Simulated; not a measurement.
### Simulated STM of 1T-PdSTe, 2 layers, AA

The cell holds 6 atoms: 2 Te, 2 Pd and 2 S. Cell: a = 3.778 Å, b = 3.778 Å, c = 24.569 Å, α = 90.0°, β = 90.0°, γ = 120.0°. Vacuum lies along c.

```xyz
6
Lattice="3.7783 0.0000 0.0000 -1.8891 3.2721 0.0000 0.0000 0.0000 24.5687" Properties=species:S:1:pos:R:3
Te    1.8891    1.0907    8.5000
Pd    0.0000    0.0000   10.0094
S     0.0000    2.1814   11.1870
Te    1.8891    1.0907   13.4893
Pd    0.0000    0.0000   14.9036
S     0.0000    2.1814   16.0687
```

```
method                                                                : plane-wave DFT, r2SCAN-D4, built-in PAW; Tersoff-Hamann images (and 4 further levels or steps)
program                                                               : unnamed code
settings of one run                                                   : cutoff 500 eV, 18×18×1 k-mesh, smearing width 0.05 eV, surface 1T-PdSTe, 2 layers, AA, biases (-1.2, -2, -2.8, 1.2, 2, 2.8) V, heights (2.5, 4) Å
cost                                                                  : 7 runs, 6 min in all on 4 threads of Arm Neoverse V2, shared host (the runs of this entry)
notes                                                                 : The program’s warnings: published levels not confirmed and xc potential rough in thin density. The main runs have no spin polarisation; a magnetic state could lie lower and would change these results. Spin-orbit coupling is left out, which matters for the bands of elements this heavy.
work function                                                         : 6.24 eV
filled states, sample bias -1.2 V, setpoint the mean density at 2.5 Å : corrugation 0.78 Å, highest over S
filled states, sample bias -1.2 V, setpoint the mean density at 4 Å   : corrugation 0.24 Å, highest over S
filled states, sample bias -2 V, setpoint the mean density at 2.5 Å   : corrugation 0.83 Å, highest over S
filled states, sample bias -2 V, setpoint the mean density at 4 Å     : corrugation 0.28 Å, highest over S
filled states, sample bias -2.8 V, setpoint the mean density at 2.5 Å : corrugation 0.73 Å, highest over S
filled states, sample bias -2.8 V, setpoint the mean density at 4 Å   : corrugation 0.27 Å, highest over S
empty states, sample bias +1.2 V, setpoint the mean density at 2.5 Å  : corrugation 0.55 Å, highest over S
empty states, sample bias +1.2 V, setpoint the mean density at 4 Å    : corrugation 0.19 Å, highest over S
empty states, sample bias +2 V, setpoint the mean density at 2.5 Å    : corrugation 0.49 Å, highest over S
empty states, sample bias +2 V, setpoint the mean density at 4 Å      : corrugation 0.19 Å, highest over S
empty states, sample bias +2.8 V, setpoint the mean density at 2.5 Å  : corrugation 0.49 Å, highest over S
empty states, sample bias +2.8 V, setpoint the mean density at 4 Å    : corrugation 0.18 Å, highest over S
```

The bright spots lie over S in the filled states and over S in the empty states, with corrugations from 0.18 to 0.83 Å. Between 3 and 5 Å the density falls as exp(−2κz) with κ from 1.31 to 1.45 Å⁻¹, so the current drops by a factor of 14 to 18 per ångström.

[Logs are printed without paths, hosts, clocks, repeated set-up lines and the standing remarks that a program may print on its own settings, such as how far it seeks lower states.]

[Hosts, paths, dates, database ids (printed as entryN), source tags and the programs' standing remarks are cut or masked in the printed files.]
